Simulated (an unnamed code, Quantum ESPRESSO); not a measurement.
# alpha-In2Te3 ferroelectric layer, 1 layer: simulated STM images, part 3 of 5

What would a tunnelling microscope show on alpha-In2Te3 ferroelectric layer, 1 layer at either bias?

Quantum ESPRESSO 7.5; plane-wave DFT, PBE, GBRV ultrasoft pseudopotentials; geometry and cross-check by the unnamed code with PAW datasets.

So far. Step 2 (Relaxation with the unnamed code): The relaxation lowers the energy by 28 meV an atom. Step 4 (Electrostatic potential): The vacuum slopes by 61 meV/Å, alike on both sides: the field of the images of an uncorrected polar slab, so these levels are no clean work functions.

### 5. Denser mesh at fixed density

An energy window needs more k-points and empty bands than the ground state, and tightly converged tails in the vacuum.

Contents of nscf.in:

```
&control
  prefix = 'nscf'
  outdir = './out'
  pseudo_dir = './pseudo'
  calculation = 'nscf'
/
&system
  ibrav = 0
  nat = 5
  ntyp = 2
  ecutwfc = 40
  ecutrho = 200
  occupations = 'smearing'
  smearing = 'gaussian'
  degauss = 0.01
  nbnd = 31
/
&electrons
  conv_thr = 1e-09
  mixing_beta = 0.4
  electron_maxstep = 120
  mixing_mode = 'local-TF'
  diago_full_acc = .true.
/
ATOMIC_SPECIES
  Te  127.6000  te_pbe_v1.uspp.F.UPF
  In  114.8180  in_pbe_v1.4.uspp.F.UPF
CELL_PARAMETERS angstrom
  4.40000000002798 0.00000000000000 0.00000000000000
  -2.20000000001399 3.81051177667577 0.00000000000000
  0.00000000000000 0.00000000000000 23.35238471210000
ATOMIC_POSITIONS crystal
  Te  -0.000000000000 -0.000000000000 0.345584891041
  In  0.333333333333 0.666666666667 0.403871888599
  Te  0.333333333333 0.666666666667 0.522100289988
  In  0.666666666667 0.333333333333 0.598893345658
  Te  -0.000000000000 -0.000000000000 0.661813409514
K_POINTS automatic
  18 18 1 0 0 0
```

Launch:

```console
cp -r out/scf.save out/nscf.save
cp out/scf.xml out/nscf.xml
OMP_NUM_THREADS=1 mpirun -n 4 pw.x -nk 1 -in nscf.in > nscf.out
```

The program printed:

```text
[banner, memory and clock lines left out]
Program PWSCF v.7.5 starts
[citation notice left out]

[...]
Message from routine setup:
[...]
bravais-lattice index     =            0
     lattice parameter (alat)  =       8.3148  a.u.
     unit-cell volume          =    2642.1886 (a.u.)^3
     number of atoms/cell      =            5
     number of atomic types    =            2
     number of electrons       =        44.00
     number of Kohn-Sham states=           31
     kinetic-energy cutoff     =      40.0000  Ry
     charge density cutoff     =     200.0000  Ry
     Exchange-correlation=  SLA  PW   PBX  PBC
                           (   1   4   3   4   0   0   0)

[...]
PseudoPot. # 1 for Te read from file:
     ./pseudo/te_pbe_v1.uspp.F.UPF
     Pseudo is Ultrasoft + core correction, Zval =  6.0
     Generated by new atomic code, or converted to UPF format
     Using radial grid of  891 points,  5 beta functions with:
                l(1) =   0
                l(2) =   0
                l(3) =   1
                l(4) =   1
                l(5) =   2
     Q(r) pseudized with  6 coefficients,  rinner =    1.800   1.800   1.800
                                                       1.800   1.800

     PseudoPot. # 2 for In read from file:
     ./pseudo/in_pbe_v1.4.uspp.F.UPF
     Pseudo is Ultrasoft + core correction, Zval = 13.0
     Generated by new atomic code, or converted to UPF format
     Using radial grid of  889 points,  6 beta functions with:
                l(1) =   0
                l(2) =   0
                l(3) =   1
                l(4) =   1
                l(5) =   2
                l(6) =   2
     Q(r) pseudized with  6 coefficients,  rinner =    1.400   1.400   1.400
                                                       1.400   1.400

     atomic species   valence    mass     pseudopotential
     Te                6.00   127.60000     Te( 1.00)
     In               13.00   114.81800     In( 1.00)

      6 Sym. Ops. (no inversion) found

[...]
number of k points=    37  Gaussian smearing, width (Ry)=  0.0100
[...]
Dense  grid:   126361 G-vectors     FFT dimensions: (  40,  40, 200)

     Smooth grid:    90297 G-vectors     FFT dimensions: (  36,  36, 180)

     The potential is recalculated from file :
     ./out/nscf.save/charge-density

     negative rho (up, down):  1.185E-04 0.000E+00
     Starting wfcs are   30 randomized atomic wfcs +    1 random wfcs

     Band Structure Calculation
     Davidson diagonalization with overlap

     ethr =  2.27E-12,  avg # of iterations = 59.2

     End of band structure calculation

          k = 0.0000 0.0000 0.0000 ( 11375 PWs)   bands (ev):

   -15.1549 -15.1167 -15.1167 -15.0511 -15.0511 -14.5632 -14.5632 -14.5218
   -14.4973 -14.4973 -12.0159 -11.5017 -10.5861  -5.6237  -3.7668  -1.5298
    -1.5298  -1.4152  -0.7282  -0.7282  -0.5005  -0.5005   0.2591   0.9935
     2.5780   3.1895   3.1895   3.5437   3.9325   3.9325   4.1873

          k = 0.0000 0.0642 0.0000 ( 11359 PWs)   bands (ev):

   -15.1549 -15.1184 -15.1159 -15.0516 -15.0509 -14.5661 -14.5626 -14.5208
   -14.4977 -14.4970 -11.9937 -11.4820 -10.5712  -5.6182  -3.7893  -1.7383
    -1.5704  -1.4365  -0.9699  -0.8391  -0.5826  -0.4406   0.4387   1.1665
     2.7313   3.0547   3.2446   3.5716   3.9227   4.0031   4.2297

[...]
the Fermi energy is    -0.0151 ev
     (compare with:    -0.0244 eV, computed in scf)

[...]
```

Numbers from this step:

```
Fermi energy : -0.0151 eV
```

### 6. Image for the window -1 to 0 eV

plot_num = 10 sums |ψ|² between emin and emax. In the Tersoff-Hamann picture the current is taken as proportional to this sum, best at low bias; filled states show at negative sample bias.

Contents of ildos0.in:

```
&inputpp
  prefix = 'nscf'
  outdir = './out'
  filplot = 'ildos0.dat'
  plot_num = 10
  emin = -1.0151
  emax = -0.0151
/
```

Launch:

```console
OMP_NUM_THREADS=1 mpirun -n 4 pp.x -in ildos0.in > ildos0.out
```

The program printed:

```text
[banner, memory and clock lines left out]
Program POST-PROC v.7.5 starts

          URL

     ./out/nscf.save/

     IMPORTANT: XC functional enforced from input :
     Exchange-correlation= PBE
                           (   1   4   3   4   0   0   0)
     Any further DFT definition will be discarded
     Please, verify this is what you really want

     negative rho (up, down):  1.185E-04 0.000E+00

     Calling punch_plot, plot_num =  10
     Writing data to file  ildos0.dat
     Message from routine chdens:
     namelist plot not found or invalid, exiting
```

Read from the output:

| Property | Result |
| --- | --- |
| corrugation, -1 to 0 eV, current set at 2.5 Å | 1.108 Å |
| corrugation, -1 to 0 eV, current set at 3.5 Å | 0.6428 Å |
| decay constant κ of the states from -1 to 0 eV (the density falls as exp(−2κz)) | 1.327 Å⁻¹ |

Window -1 to 0 eV. Table of planar mean of the window's density by height over the top atom:

| height over the top atom (Å) | planar mean of the window's density (e/Å³) |
| --- | --- |
| 1.50 | 0.00657 |
| 1.70 | 0.00410 |
| 1.90 | 0.00251 |
| 2.10 | 0.00151 |
| 2.30 | 9.1e-4 |
| 2.50 | 5.4e-4 |
| 2.70 | 3.2e-4 |
| 2.90 | 1.9e-4 |
| 3.10 | 1.1e-4 |
| 3.30 | 6.6e-5 |
| 3.50 | 3.9e-5 |
| 3.70 | 2.3e-5 |
| 3.90 | 1.3e-5 |
| 4.10 | 7.7e-6 |
| 4.30 | 4.5e-6 |
| 4.50 | 2.6e-6 |
| 4.70 | 1.5e-6 |
| 4.90 | 8.8e-7 |

Density over a1 and a2. Window -1 to 0 eV about the Fermi level; constant height, 2.5 Å over the top atom.

Ten even steps from '0' (0.15 × 1e-3 e/Å³) to '9' (1.63 × 1e-3 e/Å³), each cell a mean:
```
998876543211000000122345678999
988765432110000001123445678999
876554321100000001123455678888
665433211000000011223445667777
544322110000000011223345566665
332211000000000011122344455444
221110000000000001122333333333
111000000000000001112222222222
100000000000000000111111211111
000000000000000000001111111100
000000000000000000000000000000
000000111000000000000000000000
011111111111000000000000000000
112222222211110000000000000011
223333332221110000000000000112
334444433322110000000000011223
455555544332110000000000112334
666666554332110000000011223455
778777654332110000000112334567
899887654332110000001123455678
999887654322100000011234566789
999877544321100000112334567899
```
Columns: a1 from 0 to 0.975; rows upwards: a2 from 0 to 0.975.

Tip height over the top atom over a1 and a2. Window -1 to 0 eV about the Fermi level; constant current, set by the mean density at 2.5 Å.

Ten even steps from '0' (1.78 Å) to '9' (2.88 Å), each cell a mean:
```
999998877654332234556778899999
999988776543322234566788999999
999887765433222334567788999999
888877654322112345567788899999
887766543211112345567788888888
776655432100012345566777888887
665543211000012344566677777777
554332110000012334555666666666
433221100000112234445555555554
322221111111122233344444444443
222222222222222222333333333322
333334444433332222222222222222
444555555544433221111111112233
555666666555443221000001122344
666777776665543321000011234455
777777777766544321000122345566
888888887766544321011234556777
889998888776544321112345667788
999999888776543222223456778889
999999888766543222334567788999
999999887765443222345677889999
999999887665433223456678899999
```
Columns: a1 from 0 to 0.975; rows upwards: a2 from 0 to 0.975.

Density over a1 and a2. Window -1 to 0 eV about the Fermi level; constant height, 3.5 Å over the top atom.

Values in units of 1e-5 e/Å³, 12 rows by 16 columns, each cell a mean:
```
8.4 7.7 6.7 5.5 4.3 3.3 2.6 2.3 2.5 2.9 3.7 4.8 6.1 7.2 8.1 8.5
7.2 6.4 5.4 4.4 3.3 2.6 2.2 2.2 2.5 3.1 4.1 5.1 6.2 7.1 7.6 7.7
5.6 4.9 4.0 3.2 2.5 2.1 2.0 2.1 2.6 3.2 4.1 4.9 5.7 6.3 6.4 6.2
4.1 3.5 2.8 2.4 2.0 1.8 1.9 2.1 2.6 3.1 3.7 4.3 4.8 5.0 4.9 4.6
2.9 2.6 2.2 2.1 1.9 1.9 2.0 2.1 2.5 2.8 3.2 3.4 3.6 3.6 3.5 3.2
2.4 2.3 2.2 2.3 2.2 2.2 2.2 2.3 2.4 2.4 2.5 2.6 2.6 2.6 2.5 2.5
2.6 2.7 2.9 2.9 2.9 2.8 2.6 2.5 2.2 2.1 2.1 2.0 2.1 2.1 2.2 2.4
3.5 3.8 4.0 4.0 3.8 3.5 3.0 2.6 2.2 2.0 1.9 1.9 2.0 2.2 2.5 3.0
4.8 5.2 5.4 5.2 4.7 4.2 3.4 2.7 2.2 1.9 1.9 2.0 2.3 2.8 3.5 4.3
6.5 6.8 6.7 6.2 5.4 4.5 3.5 2.8 2.2 2.0 2.1 2.4 3.1 4.0 5.0 5.9
8.0 8.0 7.5 6.6 5.5 4.5 3.4 2.7 2.2 2.2 2.6 3.2 4.3 5.3 6.5 7.4
8.6 8.3 7.5 6.4 5.1 4.1 3.1 2.5 2.3 2.6 3.2 4.1 5.3 6.5 7.7 8.4
```
Columns: a1 from 0 to 0.975; rows upwards: a2 from 0 to 0.975.

Tip height over the top atom over a1 and a2. Window -1 to 0 eV about the Fermi level; constant current, set by the mean density at 3.5 Å.

Values in Å, 12 rows by 16 columns, each cell a mean:
```
3.77 3.74 3.69 3.63 3.54 3.44 3.34 3.29 3.31 3.39 3.49 3.58 3.66 3.72 3.76 3.77
3.72 3.68 3.62 3.54 3.44 3.35 3.27 3.26 3.33 3.42 3.52 3.60 3.67 3.71 3.74 3.74
3.64 3.59 3.51 3.43 3.32 3.25 3.21 3.25 3.34 3.43 3.52 3.59 3.65 3.67 3.68 3.67
3.52 3.46 3.38 3.30 3.21 3.17 3.19 3.24 3.34 3.41 3.49 3.54 3.57 3.59 3.59 3.56
3.38 3.33 3.27 3.23 3.19 3.19 3.21 3.25 3.31 3.37 3.42 3.46 3.47 3.48 3.46 3.43
3.30 3.28 3.27 3.27 3.26 3.27 3.26 3.28 3.30 3.32 3.33 3.35 3.35 3.35 3.33 3.32
3.34 3.36 3.38 3.40 3.39 3.38 3.35 3.32 3.28 3.26 3.24 3.24 3.24 3.25 3.27 3.30
3.45 3.49 3.51 3.51 3.49 3.46 3.41 3.35 3.27 3.22 3.18 3.17 3.21 3.26 3.34 3.40
3.59 3.61 3.62 3.61 3.58 3.53 3.45 3.37 3.27 3.21 3.18 3.22 3.29 3.38 3.47 3.53
3.69 3.70 3.69 3.67 3.62 3.56 3.47 3.38 3.28 3.23 3.25 3.32 3.42 3.51 3.59 3.65
3.75 3.75 3.73 3.69 3.63 3.55 3.45 3.36 3.28 3.27 3.34 3.44 3.53 3.62 3.69 3.73
3.78 3.77 3.73 3.68 3.60 3.52 3.41 3.33 3.29 3.33 3.42 3.52 3.62 3.68 3.74 3.77
```
Columns: a1 from 0 to 0.975; rows upwards: a2 from 0 to 0.975.

Density of the states in the window in the ca plane at fractional y = 0.667, with atoms of In and Te within 0.2 Å of it.

Ten steps, logarithmic in the rise over the least value, from '0' (0.00 Å⁻³) to '9' (0.11 Å⁻³), each cell a mean:
```
00000000000000000122222100123456654335677776
00000000000000000122322100012344443245778876
00000000000000000122222100123455553245778876
00000000000000000112221100134577775434677766
00000000000000000011110011245789987533455655
00000000000000000001100111246799998532334443
00000000000000000000001233235678877421112222
00000000000000000000000255123369974210001111
00000000000000000000001344234568876310011222
00000000000000000000000111245799997531233333
00000000000000000011110011245799997533445554
00000000000000000112211001235678876434566665
```
Columns run along c (16.0 Å, from fractional 0.03 to 0.72 of the cell), rows up along a (4.4 Å). Atoms in or near the plane, at fractional coordinates: In at (0.40, 0.33), Te at (0.52, 0.33).

Shared out to the nearest atoms, the density of the states in the window has 89 % on Te; its largest share on one atom is 45 % (Te3), and it takes 2 of the 5 atoms to pass 80 %.

### 7. States from 0 to 1 eV

Contents of ildos1.in:

```
&inputpp
  prefix = 'nscf'
  outdir = './out'
  filplot = 'ildos1.dat'
  plot_num = 10
  emin = -0.0151
  emax = 0.9849
/
```

Launch:

```console
OMP_NUM_THREADS=1 mpirun -n 4 pp.x -in ildos1.in > ildos1.out
```

Read from the output:

| Property | Result |
| --- | --- |
| corrugation, 0 to 1 eV, current set at 2.5 Å | 0.8681 Å |
| corrugation, 0 to 1 eV, current set at 3.5 Å | 0.4741 Å |
| decay constant κ of the states from 0 to 1 eV (the density falls as exp(−2κz)) | 1.128 Å⁻¹ |

Window 0 to 1 eV. The planar mean of the window's density by height over the top atom:

```
height over the top atom (Å)  planar mean of the window's density (e/Å³)
                        1.50                                     0.00263
                        1.70                                     0.00174
                        1.90                                     0.00114
                        2.10                                      7.3e-4
                        2.30                                      4.7e-4
                        2.50                                      3.0e-4
                        2.70                                      1.9e-4
                        2.90                                      1.2e-4
                        3.10                                      7.8e-5
                        3.30                                      5.0e-5
                        3.50                                      3.2e-5
                        3.70                                      2.0e-5
                        3.90                                      1.3e-5
                        4.10                                      8.2e-6
                        4.30                                      5.2e-6
                        4.50                                      3.3e-6
                        4.70                                      2.2e-6
                        4.90                                      1.4e-6
```

Density over a1 and a2. Window 0 to 1 eV about the Fermi level; constant height, 2.5 Å over the top atom.

Ten even steps from '_' (1.20 × 1e-4 e/Å³) to '@' (6.53 × 1e-4 e/Å³), each cell a mean:
```
@@@@@@%%##**++++==--::::............::----==++**####%%@@@@@@
@@%%%%##****++==----::::..........::::--==++++**##%%%%@@@@@@
%%####**++++==----::::..........::::----==++++**####%%%%%%%%
##****++====----::::..........::::::----==++++**############
**++++====--::::::............::::::----==++++++************
======----::::::..............::::::----======++++++++++++++
------::::::..................::::::::------==============--
::::::::........................::::::::::----------------::
::..................................::::::::::::::::::::::::
............................................................
..............::::..........................................
......::::::::::::::::::..........______________________....
..::::::::::----::::::::........______________________......
::::----------------::::::....________________________....::
----==============----::::....____________________......::::
====++++++++++====----::::....__________________....::::----
++**********++++====--::::....________________....::----====
**##########**++++==----::....____________......::--====++**
%%%%%%%%%%##****++==----::....__________....::::--==++****##
@@@@@@%%%%####**++==--::::......____......::----==++**####%%
@@@@@@@@%%##****++==--::::..............::----==++**##%%%%@@
@@@@@@%%%%##**++==----::..............::----==++**##%%%%@@@@
```
Columns: a1 from 0 to 0.975; rows upwards: a2 from 0 to 0.975.

Tip height over the top atom over a1 and a2. Window 0 to 1 eV about the Fermi level; constant current, set by the mean density at 2.5 Å.

Values in Å, 12 rows by 16 columns, each cell a mean:
```
2.79 2.76 2.71 2.64 2.55 2.45 2.35 2.30 2.32 2.39 2.50 2.59 2.68 2.74 2.78 2.79
2.74 2.70 2.64 2.56 2.47 2.39 2.32 2.32 2.37 2.45 2.54 2.62 2.69 2.73 2.75 2.76
2.65 2.60 2.53 2.46 2.38 2.32 2.30 2.33 2.39 2.47 2.54 2.60 2.65 2.68 2.69 2.68
2.52 2.47 2.41 2.36 2.31 2.29 2.29 2.33 2.38 2.44 2.49 2.53 2.56 2.58 2.57 2.55
2.38 2.35 2.33 2.31 2.29 2.29 2.30 2.32 2.34 2.37 2.40 2.42 2.43 2.43 2.42 2.40
2.29 2.31 2.33 2.34 2.34 2.34 2.32 2.30 2.28 2.27 2.26 2.26 2.26 2.26 2.26 2.27
2.33 2.38 2.42 2.44 2.43 2.40 2.35 2.29 2.21 2.15 2.09 2.07 2.08 2.12 2.19 2.26
2.45 2.51 2.54 2.54 2.51 2.47 2.38 2.29 2.17 2.05 1.97 1.96 2.04 2.15 2.27 2.37
2.59 2.63 2.64 2.62 2.58 2.51 2.41 2.29 2.14 2.02 1.97 2.03 2.17 2.30 2.43 2.52
2.70 2.72 2.71 2.68 2.62 2.54 2.42 2.29 2.15 2.08 2.10 2.21 2.35 2.47 2.58 2.65
2.77 2.77 2.75 2.70 2.63 2.53 2.41 2.29 2.19 2.18 2.27 2.38 2.51 2.61 2.69 2.74
2.80 2.79 2.75 2.69 2.60 2.50 2.39 2.29 2.25 2.30 2.40 2.51 2.62 2.69 2.76 2.79
```
Columns: a1 from 0 to 0.975; rows upwards: a2 from 0 to 0.975.

Density over a1 and a2. Window 0 to 1 eV about the Fermi level; constant height, 3.5 Å over the top atom.

Values in units of 1e-5 e/Å³, 12 rows by 16 columns, each cell a mean:
```
5.0 4.8 4.4 3.9 3.4 3.0 2.7 2.6 2.7 2.9 3.2 3.6 4.2 4.6 4.9 5.1
4.6 4.3 3.9 3.5 3.1 2.9 2.7 2.7 2.8 3.1 3.4 3.8 4.2 4.5 4.7 4.8
3.9 3.7 3.4 3.1 2.9 2.7 2.7 2.7 2.9 3.1 3.4 3.7 4.0 4.1 4.2 4.1
3.3 3.1 3.0 2.8 2.7 2.7 2.7 2.7 2.9 3.0 3.2 3.4 3.5 3.5 3.5 3.4
2.8 2.8 2.7 2.7 2.7 2.7 2.7 2.7 2.7 2.8 2.8 2.9 2.9 2.9 2.9 2.9
2.6 2.6 2.7 2.8 2.8 2.8 2.7 2.6 2.5 2.5 2.4 2.4 2.4 2.4 2.4 2.5
2.7 2.8 3.0 3.0 3.0 2.9 2.7 2.6 2.4 2.2 2.1 2.0 2.0 2.1 2.3 2.5
3.0 3.3 3.4 3.4 3.3 3.1 2.8 2.5 2.2 2.0 1.9 1.9 2.0 2.2 2.4 2.7
3.6 3.8 3.9 3.8 3.6 3.2 2.8 2.5 2.1 2.0 1.9 2.0 2.2 2.5 2.9 3.3
4.3 4.4 4.4 4.2 3.8 3.3 2.8 2.4 2.2 2.0 2.1 2.3 2.6 3.1 3.6 4.0
4.9 4.9 4.7 4.3 3.8 3.3 2.8 2.5 2.3 2.3 2.4 2.8 3.2 3.7 4.2 4.6
5.1 5.0 4.7 4.2 3.7 3.2 2.8 2.5 2.5 2.6 2.8 3.2 3.8 4.3 4.7 5.0
```
Columns: a1 from 0 to 0.975; rows upwards: a2 from 0 to 0.975.

Tip height over the top atom over a1 and a2. Window 0 to 1 eV about the Fermi level; constant current, set by the mean density at 3.5 Å.

Ten even steps from '_' (3.22 Å) to '@' (3.69 Å), each cell a mean:
```
@@@@@@@@@@%%####****++======----====++++**####%%%%@@@@@@@@@@
@@@@@@@@%%%%####**++++==============++****####%%%%@@@@@@@@@@
@@@@%%%%%%##****++++==============++++**####%%%%%%@@@@@@@@@@
%%%%%%####****++++==============++++****######%%%%%%%%@@@@%%
%%######****++++================++++******######%%%%%%%%%%%%
##******++++++==================++++++******################
**++++++++======================++++++++********************
++++================================++++++++++++++++++++++++
============================================================
----============================----------------------------
----========================--------::::::::::::::::::::----
--========++++++++++======------::::::..............::::::--
====++++++++++++++++++====----::::....__________....::::----
++++++************++++====----::....____________....::----==
++******######******++++==----::..____________....::--====++
**##############****++++==----::..__________....::--==++++**
##%%%%%%%%%%######****++==----::..________..::----==++****##
%%%%%%%%%%%%%%%%##****++==----::..........::--==++++**####%%
@@@@@@@@@@%%%%%%##****++==----::::..::::::--==++****##%%%%%%
@@@@@@@@@@@@%%%%##****++==----::::::::----==++**####%%%%@@@@
@@@@@@@@@@@@%%%%##**++++==------::----====++**####%%%%@@@@@@
@@@@@@@@@@%%%%####**++++==----------====++**####%%%%@@@@@@@@
```
Columns: a1 from 0 to 0.975; rows upwards: a2 from 0 to 0.975.

### 8. Image for the window -0.3 to 0 eV

Contents of ildos2.in:

```
&inputpp
  prefix = 'nscf'
  outdir = './out'
  filplot = 'ildos2.dat'
  plot_num = 10
  emin = -0.3151
  emax = -0.0151
/
```

Launch:

```console
OMP_NUM_THREADS=1 mpirun -n 4 pp.x -in ildos2.in > ildos2.out
```

Window -0.3 to 0 eV. The planar mean of the window's density stays at 0 e/Å³ for height over the top atom from 1.5 to 4.9 Å.

The density is 0 e/Å³ all over the map of a1 and a2.

(Part 3 of 5 ends here.)

[Logs are printed without paths, hosts, clocks, repeated set-up lines and the standing remarks that a program may print on its own settings, such as how far it seeks lower states.]

[Hosts, paths, dates, database ids (printed as entryN), source tags and the programs' standing remarks are cut or masked in the printed files.]

[Maps of the electrostatic potential energy from the unnamed code leave out the sawtooth potential of an applied field or a dipole correction, so their vacuum need not be flat; planar profiles and work functions include it.]
